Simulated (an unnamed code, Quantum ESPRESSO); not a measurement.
# Ni(100), 5 layers, one monolayer of C on top sites: vacuum level and surface dipole, part 2 of 12

Aim: the work function of each face of Ni(100), 5 layers, one monolayer of C on top sites, and how it moves with functional, pseudopotentials and boundary condition.

Quantum ESPRESSO 7.5; plane-wave DFT, PBE, GBRV ultrasoft pseudopotentials; geometry and cross-check by the unnamed code with PAW datasets.

So far. Step 2 (Relaxation with the unnamed code): The relaxation lowers the energy by 92 meV an atom. Held were the atoms numbered 1, 2 and 3; the forces quoted are those on the free ones.

## Step 3: SCF with pw.x

The two faces differ, so the slab has a dipole. tefield with eamp = 0 and dipfield cancel the false field of the periodic images; the ramp (emaxpos, eopreg) must lie in the vacuum. pw.x drops all symmetry for this, which costs k-points.

Level of this step: plane-wave DFT, PBE, GBRV ultrasoft pseudopotentials (Quantum ESPRESSO 7.5).

scf.in reads:

```
&control
  prefix = 'scf'
  outdir = './out'
  pseudo_dir = './pseudo'
  calculation = 'scf'
  tprnfor = .true.
  tefield = .true.
  dipfield = .true.
/
&system
  ibrav = 0
  nat = 6
  ntyp = 2
  ecutwfc = 40
  ecutrho = 200
  occupations = 'smearing'
  smearing = 'mv'
  degauss = 0.02
  edir = 3
  emaxpos = 0.97
  eopreg = 0.04
  eamp = 0.0
  nspin = 2
  starting_magnetization(1) = 0.12
/
&electrons
  conv_thr = 1e-07
  mixing_beta = 0.4
  electron_maxstep = 120
  mixing_mode = 'local-TF'
/
ATOMIC_SPECIES
  Ni  58.6934  ni_pbe_v1.4.uspp.F.UPF
  C   12.0110  c_pbe_v1.2.uspp.F.UPF
CELL_PARAMETERS angstrom
  2.48901586980000 0.00000000000000 0.00000000000000
  0.00000000000000 2.48901586980000 0.00000000000000
  0.00000000000000 0.00000000000000 26.04000000000000
ATOMIC_POSITIONS crystal
  Ni  0.000000000000 0.000000000000 0.318740399400
  Ni  0.500000000000 0.500000000000 0.386328725000
  Ni  0.000000000000 0.000000000000 0.453917050700
  Ni  0.500000000000 0.500000000000 0.520739414669
  Ni  -0.000000000000 0.000000000000 0.591548425838
  C   0.000000000000 0.000000000000 0.655857039196
K_POINTS automatic
  12 12 1 0 0 0
```

Command:

```console
> OMP_NUM_THREADS=1 mpirun -n 4 pw.x -nk 4 -in scf.in > scf.out
```

The log of the run:

```text
Program PWSCF v.7.5 starts
[citation notice left out]

     Parallel version (MPI & OpenMP), running on       4 processor cores
     Number of MPI processes:                 4
     Threads/MPI process:                     1

     MPI processes distributed on     1 nodes
[...]
Current dimensions of program PWSCF are:
     Max number of different atomic species (ntypx) = 10
     Max number of k-points (npk) =  40000
     Max angular momentum in pseudopotentials (lmaxx) =  4
     Presently no symmetry can be used with electric field

     K-points division:     npool     =       4
     Subspace diagonalization in iterative solution of the eigenvalue problem:
     a serial algorithm will be used

     G-vector sticks info
     --------------------
     sticks:   dense  smooth     PW     G-vecs:    dense   smooth      PW
     Sum         349     285     97                52065    37235    7129

     Using Slab Decomposition

     bravais-lattice index     =            0
     lattice parameter (alat)  =       4.7036  a.u.
     unit-cell volume          =    1088.6616 (a.u.)^3
     number of atoms/cell      =            6
     number of atomic types    =            2
     number of electrons       =        94.00
     number of Kohn-Sham states=           56
     kinetic-energy cutoff     =      40.0000  Ry
     charge density cutoff     =     200.0000  Ry
     scf convergence threshold =      1.0E-07
     mixing beta               =       0.4000
     number of iterations used =            8  local-TF  mixing
     Exchange-correlation= SLA  PW   PBE  PBE
                           (   1   4   3   4   0   0   0)

     celldm(1)=   4.703558  celldm(2)=   0.000000  celldm(3)=   0.000000
     celldm(4)=   0.000000  celldm(5)=   0.000000  celldm(6)=   0.000000

     crystal axes: (cart. coord. in units of alat)
               a(1) = (   1.000000   0.000000   0.000000 )
               a(2) = (   0.000000   1.000000   0.000000 )
               a(3) = (   0.000000   0.000000  10.461966 )

     reciprocal axes: (cart. coord. in units 2 pi/alat)
               b(1) = (  1.000000  0.000000  0.000000 )
               b(2) = (  0.000000  1.000000  0.000000 )
               b(3) = (  0.000000  0.000000  0.095584 )

     PseudoPot. # 1 for Ni read from file:
     ./pseudo/ni_pbe_v1.4.uspp.F.UPF
     Pseudo is Ultrasoft + core correction, Zval = 18.0
     Generated by new atomic code, or converted to UPF format
     Using radial grid of  865 points,  6 beta functions with:
                l(1) =   0
                l(2) =   0
                l(3) =   1
                l(4) =   1
                l(5) =   2
                l(6) =   2
     Q(r) pseudized with 10 coefficients,  rinner =    0.980   0.980   0.980
                                                       0.980   0.980

     PseudoPot. # 2 for C  read from file:
     ./pseudo/c_pbe_v1.2.uspp.F.UPF
     Pseudo is Ultrasoft + core correction, Zval =  4.0
     Generated by new atomic code, or converted to UPF format
     Using radial grid of  721 points,  4 beta functions with:
                l(1) =   0
                l(2) =   0
                l(3) =   1
                l(4) =   1
     Q(r) pseudized with  8 coefficients,  rinner =    1.100   1.100   1.100

     atomic species   valence    mass     pseudopotential
     Ni               18.00    58.69340     Ni( 1.00)
     C                 4.00    12.01100     C ( 1.00)

     Starting magnetic structure
     atomic species   magnetization
     Ni              0.120
     C               0.000

     No symmetry found

   Cartesian axes

     site n.     atom                  positions (alat units)
         1        Ni     tau(   1) = (   0.0000000   0.0000000   3.3346513  )
         2        Ni     tau(   2) = (   0.5000000   0.5000000   4.0417581  )
         3        Ni     tau(   3) = (   0.0000000   0.0000000   4.7488649  )
         4        Ni     tau(   4) = (   0.5000000   0.5000000   5.4479582  )
         5        Ni     tau(   5) = (   0.0000000   0.0000000   6.1887597  )
         6        C      tau(   6) = (   0.0000000   0.0000000   6.8615542  )

     number of k points=    74  Marzari-Vanderbilt smearing, width (Ry)=  0.0200
                       cart. coord. in units 2pi/alat
        k(    1) = (   0.0000000   0.0000000   0.0000000), wk =   0.0069444
        k(    2) = (   0.0000000   0.0833333   0.0000000), wk =   0.0138889
        k(    3) = (   0.0000000   0.1666667   0.0000000), wk =   0.0138889
        k(    4) = (   0.0000000   0.2500000   0.0000000), wk =   0.0138889
        k(    5) = (   0.0000000   0.3333333   0.0000000), wk =   0.0138889
        k(    6) = (   0.0000000   0.4166667   0.0000000), wk =   0.0138889
        k(    7) = (   0.0000000  -0.5000000   0.0000000), wk =   0.0069444
        k(    8) = (   0.0833333   0.0000000   0.0000000), wk =   0.0138889
        k(    9) = (   0.0833333   0.0833333   0.0000000), wk =   0.0138889
        k(   10) = (   0.0833333   0.1666667   0.0000000), wk =   0.0138889
[...]
k(   74) = (  -0.5000000  -0.5000000   0.0000000), wk =   0.0069444

     Dense  grid:    52065 G-vectors     FFT dimensions: (  24,  24, 225)

     Smooth grid:    37235 G-vectors     FFT dimensions: (  20,  20, 200)

     Check: negative core charge=   -0.000013
     Generating pointlists ...
     new r_m :   0.2775 (alat units)  1.3054 (a.u.) for type    1
     new r_m :   0.2775 (alat units)  1.3054 (a.u.) for type    2

     Initial potential from superposition of free atoms

     starting charge      84.0000, renormalised to      94.0000

     negative rho (up, down):  1.215E-03 9.502E-04

     Adding external electric field

     Computed dipole along edir(3) :
        Dipole               -4.7236 Ry au,        -12.0063 Debye
        Dipole field         -0.0545 Ry au,

        Potential amp.        5.1515 Ry
        Total length         47.2401 bohr

     Adding external electric field

     Computed dipole along edir(3) :
        Dipole               -4.7236 Ry au,        -12.0063 Debye
        Dipole field         -0.0545 Ry au,

        Potential amp.        5.1515 Ry
        Total length         47.2401 bohr

     Starting wfcs are   69 randomized atomic wfcs

     Self-consistent Calculation

[...]
absolute magnetization    =     3.27 Bohr mag/cell

     iteration # 59     ecut=    40.00 Ry     beta= 0.40
[...]
negative rho (up, down):  2.857E-04 3.411E-04

[...]
Dipole               -0.1048 Ry au,         -0.2663 Debye
[...]
Dipole               -0.1048 Ry au,         -0.2663 Debye
[...]
total energy              =   -1727.49683544 Ry
     estimated scf accuracy    <       0.00002218 Ry

     total magnetization       =     2.82 Bohr mag/cell
     absolute magnetization    =     3.27 Bohr mag/cell

     iteration # 60     ecut=    40.00 Ry     beta= 0.40
[...]
negative rho (up, down):  3.088E-04 3.653E-04

[...]
Dipole               -0.1064 Ry au,         -0.2705 Debye
[...]
Dipole               -0.1064 Ry au,         -0.2705 Debye
[...]
total energy              =   -1727.49683710 Ry
     estimated scf accuracy    <       0.00002108 Ry

     total magnetization       =     2.82 Bohr mag/cell
     absolute magnetization    =     3.27 Bohr mag/cell

     iteration # 61     ecut=    40.00 Ry     beta= 0.40
[...]
negative rho (up, down):  3.153E-04 3.745E-04

[...]
Dipole               -0.1062 Ry au,         -0.2700 Debye
[...]
Dipole               -0.1062 Ry au,         -0.2700 Debye
[...]
total energy              =   -1727.49683781 Ry
     estimated scf accuracy    <       0.00003576 Ry

     total magnetization       =     2.82 Bohr mag/cell
     absolute magnetization    =     3.27 Bohr mag/cell

     iteration # 62     ecut=    40.00 Ry     beta= 0.40
[...]
negative rho (up, down):  3.146E-04 3.751E-04

[...]
Dipole               -0.1062 Ry au,         -0.2700 Debye
[...]
Dipole               -0.1062 Ry au,         -0.2700 Debye
[...]
total energy              =   -1727.49683812 Ry
     estimated scf accuracy    <       0.00000048 Ry

     total magnetization       =     2.82 Bohr mag/cell
     absolute magnetization    =     3.27 Bohr mag/cell

     iteration # 63     ecut=    40.00 Ry     beta= 0.40
[...]
negative rho (up, down):  3.240E-04 3.850E-04

[...]
Dipole               -0.1059 Ry au,         -0.2692 Debye
[...]
Dipole               -0.1059 Ry au,         -0.2692 Debye
[...]
total energy              =   -1727.49683821 Ry
     estimated scf accuracy    <       0.00000249 Ry

     total magnetization       =     2.82 Bohr mag/cell
     absolute magnetization    =     3.27 Bohr mag/cell

     iteration # 64     ecut=    40.00 Ry     beta= 0.40
[...]
negative rho (up, down):  3.476E-04 4.092E-04

[...]
Dipole               -0.1054 Ry au,         -0.2678 Debye
[...]
Dipole               -0.1054 Ry au,         -0.2678 Debye
[...]
total energy              =   -1727.49683827 Ry
     estimated scf accuracy    <       0.00000029 Ry

     total magnetization       =     2.82 Bohr mag/cell
     absolute magnetization    =     3.27 Bohr mag/cell

     iteration # 65     ecut=    40.00 Ry     beta= 0.40
[...]
negative rho (up, down):  3.482E-04 4.098E-04

[...]
Dipole               -0.1053 Ry au,         -0.2677 Debye
[...]
Dipole               -0.1053 Ry au,         -0.2677 Debye
[...]
total energy              =   -1727.49683829 Ry
     estimated scf accuracy    <       0.00000011 Ry

     total magnetization       =     2.82 Bohr mag/cell
     absolute magnetization    =     3.27 Bohr mag/cell

     iteration # 66     ecut=    40.00 Ry     beta= 0.40
[...]
negative rho (up, down):  3.530E-04 4.143E-04

[...]
Dipole               -0.1057 Ry au,         -0.2688 Debye
[...]
Dipole               -0.1057 Ry au,         -0.2688 Debye
[...]
Magnetic moment per site  (integrated on atomic sphere of radius R)
     atom   1 (R=0.278)  charge= 14.5258  magn=  0.7512
     atom   2 (R=0.278)  charge= 14.5016  magn=  0.7092
     atom   3 (R=0.278)  charge= 14.5026  magn=  0.6788
     atom   4 (R=0.278)  charge= 14.5133  magn=  0.6012
     atom   5 (R=0.278)  charge= 14.5165  magn=  0.0758
     atom   6 (R=0.278)  charge=  1.9731  magn=  0.0104

[...]
End of self-consistent calculation

     Number of k-points >= 100: set verbosity='high' to print the bands.

     the Fermi energy is     2.9946 ev

!    total energy              =   -1727.49683828 Ry
     estimated scf accuracy    <       0.00000001 Ry
     smearing contrib. (-TS)   =       0.00053036 Ry
     internal energy E=F+TS    =   -1727.49736864 Ry

     The total energy is F=E-TS. E is the sum of the following terms:
     one-electron contribution =  -18025.06491635 Ry
     hartree contribution      =    9023.03415840 Ry
     xc contribution           =    -180.92242529 Ry
     ewald contribution        =    7455.45568554 Ry
     electric field correction =       0.00012905 Ry

     total magnetization       =     2.82 Bohr mag/cell
     absolute magnetization    =     3.27 Bohr mag/cell

     convergence has been achieved in  66 iterations

     negative rho (up, down):  3.530E-04 4.143E-04

     Forces acting on atoms (cartesian axes, Ry/au):

     atom    1 type  1   force =    -0.00000005   -0.00000001    0.01408083
     atom    2 type  1   force =     0.00000001   -0.00000004   -0.01520656
     atom    3 type  1   force =     0.00000001    0.00000000    0.00259768
     atom    4 type  1   force =    -0.00000005    0.00000013   -0.00223937
     atom    5 type  1   force =     0.00000011   -0.00000015   -0.00025986
     atom    6 type  2   force =    -0.00000004    0.00000007    0.00102728

     Total force =     0.021033     Total SCF correction =     0.001274

[...]
=------------------------------------------------------------------------------=
   JOB DONE.
=------------------------------------------------------------------------------=
[key lines of the parts left out:]
Dipole field         -0.0012 Ry au,
```

This step gave:

| Item | Value |
| --- | --- |
| free energy | -23503.7919 eV |
| Fermi energy | 2.995 eV |
| total moment | 2.82 μB |
| absolute magnetization | 3.27 μB |
| dipole along the normal | -0.05596 e·Å |
| site moments | 0.7512, 0.7092, 0.6788, 0.6012, 0.0758, 0.0104 μB |

Routines nest. By routine:

```csv
routine,calls
PWSCF,1
electrons,1
c_bands,66
cegterg,2480
h_psi,10692
fftw,858008
vloc_psi,10692
calbec,13282
sum_band,66
h_psi:calbec,10692
add_vuspsi,10692
s_psi,10692
cdiaghg,10655
mix_rho,66
```

The run needed 66 iterations to bring the estimated error under 1e-07 Ry; the largest force on any atom, held or free, is 0.39 eV/Å. The cell keeps a moment of 2.8 μB.

## Step 4: Potential by pp.x

plot_num = 11 writes the bare and Hartree potential. It leaves out exchange and correlation, which fade slowly, so it flattens close to the surface.

pot.in reads:

```
&inputpp
  prefix = 'scf'
  outdir = './out'
  filplot = 'pot.dat'
  plot_num = 11
/
```

Command:

```console
> OMP_NUM_THREADS=1 mpirun -n 4 pp.x -in pot.in > pot.out
```

The log of the run:

```text
[banner, memory and clock lines left out]
Program POST-PROC v.7.5 starts

          URL

     ./out/scf.save/

     IMPORTANT: XC functional enforced from input :
     Exchange-correlation= PBE
                           (   1   4   3   4   0   0   0)
     Any further DFT definition will be discarded
     Please, verify this is what you really want

     Check: negative core charge=   -0.000013

     negative rho (up, down):  3.530E-04 4.143E-04

     Adding external electric field

     Computed dipole along edir(3) :
        Dipole               -0.1057 Ry au,         -0.2688 Debye
        Dipole field         -0.0012 Ry au,

        Potential amp.        0.1153 Ry
        Total length         47.2401 bohr

     Adding external electric field

     Computed dipole along edir(3) :
        Dipole               -0.1057 Ry au,         -0.2688 Debye
        Dipole field         -0.0012 Ry au,

        Potential amp.        0.1153 Ry
        Total length         47.2401 bohr

     Calling punch_plot, plot_num =  11

     Adding external electric field

     Computed dipole along edir(3) :
        Dipole               -0.1057 Ry au,         -0.2688 Debye
        Dipole field         -0.0012 Ry au,

        Potential amp.        0.1153 Ry
        Total length         47.2401 bohr

     Writing data to file  pot.dat
     Message from routine chdens:
     namelist plot not found or invalid, exiting
```

Hardware: 4 MPI ranks.

This step gave:

- work function of the upper face: 6.523 eV
- slope of the potential above: 1.24e-4 eV/Å
- upper vacuum line continued to the top atoms, over the Fermi level: 6.522 eV
- work function of the lower face: 4.889 eV
- slope of the potential below: -2.26e-4 eV/Å
- lower vacuum line continued to the bottom atoms, over the Fermi level: 4.887 eV

The potential energy, planar mean oscillates, so the rows of the table below give means over windows of 1.85 Å about each position, cut where the curve ends. Its maxima inside the range that stand out by 2 % of the span (Å: eV): 9.1: -2.09, 11.0: -2.30, 12.7: -2.39, 14.5: -1.66, 16.3: -0.315, 25.1: 6.52. Its minima: 8.3: -21.3, 10.1: -21.5, 11.8: -21.5, 13.5: -21.4, 15.4: -21.6, 17.0: -10.5.

Electrostatic potential energy of an electron, with the sawtooth; zero at the Fermi level. Table of potential energy, planar mean by z; means over each step:

| z (Å) | potential energy, planar mean (eV) |
| --- | --- |
| 0.93 | 4.92 |
| 2.78 | 4.89 |
| 4.63 | 4.88 |
| 6.48 | 4.04 |
| 8.33 | -10.1 |
| 10.18 | -10.6 |
| 12.03 | -10.7 |
| 13.88 | -10.4 |
| 15.73 | -10.1 |
| 17.58 | -1.50 |
| 19.43 | 6.46 |
| 21.28 | 6.52 |
| 23.13 | 6.52 |
| 24.98 | 6.35 |

Electrostatic potential energy in the ca plane at fractional y = 0.000, with atoms of Ni and C within 0.2 Å of it. With pseudopotentials it is smooth inside the atoms' cores, unlike the true potential.

Values in eV, 5 rows by 16 columns, each cell a mean:
```
-66  -2   0 -56 -30   2 -11 -71 -26 -31   5   6   7   7   7   7
-11   0   0  -9  -4   0  -1 -12  -2  -1   6   7   7   7   7   7
 -2   0   0  -1   0   0   1  -2   1   3   6   6   7   7   7   7
-29   0   0 -25 -12   1  -4 -31  -9 -10   6   7   7   7   7   7
-84  -3   0 -72 -40   2 -16 -91 -38 -46   5   6   7   7   7   7
```
Columns run along c (16.0 Å, from fractional 0.32 to 0.93 of the cell; values clipped at the 3rd and 97th percentile), rows up along a (2.5 Å). Atoms in or near the plane, at fractional coordinates: Ni at (0.32, 0.00), Ni at (0.45, 0.00), Ni at (0.59, 0.00), C at (0.66, 0.00).

The vacuum is flat to 0.2 meV/Å, so its level is well defined. Inside the slab the curve depends on the local part of the pseudopotentials; only the vacuum level has a meaning of its own.

## Step 5: Planar and running averages

A running mean over one period damps the atomic wiggles and leaves the mean of this pseudopotential's potential.

avg.in reads:

```
1
pot.dat
1.0
592
3
3.3259179793
```

Command:

```console
> OMP_NUM_THREADS=1 average.x < avg.in > avg.out
```

The log of the run:

```text
[banner, memory and clock lines left out]
Program AVERAGE v.7.5 starts

          URL

     Reading header from file  pot.dat
     Reading data from file  pot.dat
     Output written to file avg.dat

[...]
```

Numbers from this step:

* average.x's running mean inside the slab, on the run's own zero: -8.014 eV
* mean potential by an exact Fourier window inside the slab, on the run's own zero: -8.014 eV

The potential energy (planar mean) oscillates, so the rows of the table below give means over windows of 1.76 Å about each position, cut where the curve ends. Its maxima inside the range that stand out by 2 % of the span (Å: eV): 9.2: -2.07, 11.0: -2.21, 12.7: -2.35, 14.5: -1.66, 16.4: -0.288, 25.2: 6.53. Its minima: 8.3: -21.3, 10.0: -21.4, 11.8: -21.4, 13.5: -21.4, 15.4: -21.6, 17.1: -10.7.

Electrostatic potential energy of an electron, with the sawtooth; zero at the Fermi level; window 1.7600 Å. The potential energy by z; means over each step:

```csv
z (Å),planar mean (eV),running mean (eV)
0.88,4.92,5.01
2.64,4.89,4.89
4.40,4.88,4.88
6.16,4.54,4.14
7.92,-9.18,-7.30
9.68,-10.9,-10.9
11.44,-11.0,-11.0
13.20,-11.0,-11.0
14.96,-10.6,-10.4
16.72,-5.06,-5.58
18.48,5.34,4.15
20.24,6.52,6.51
22.00,6.52,6.52
23.76,6.52,6.52
25.52,6.21,6.08
```

Where the running mean is not flat inside, average.x's window, rounded to the grid, doesn't match the spacings there.

[end of part 2 of 12]

[Logs are printed without paths, hosts, clocks, repeated set-up lines and the standing remarks that a program may print on its own settings, such as how far it seeks lower states.]

[Hosts, paths, dates, database ids (printed as entryN), source tags and the programs' standing remarks are cut or masked in the printed files.]

[Maps of the electrostatic potential energy from the unnamed code leave out the sawtooth potential of an applied field or a dipole correction, so their vacuum need not be flat; planar profiles and work functions include it.]
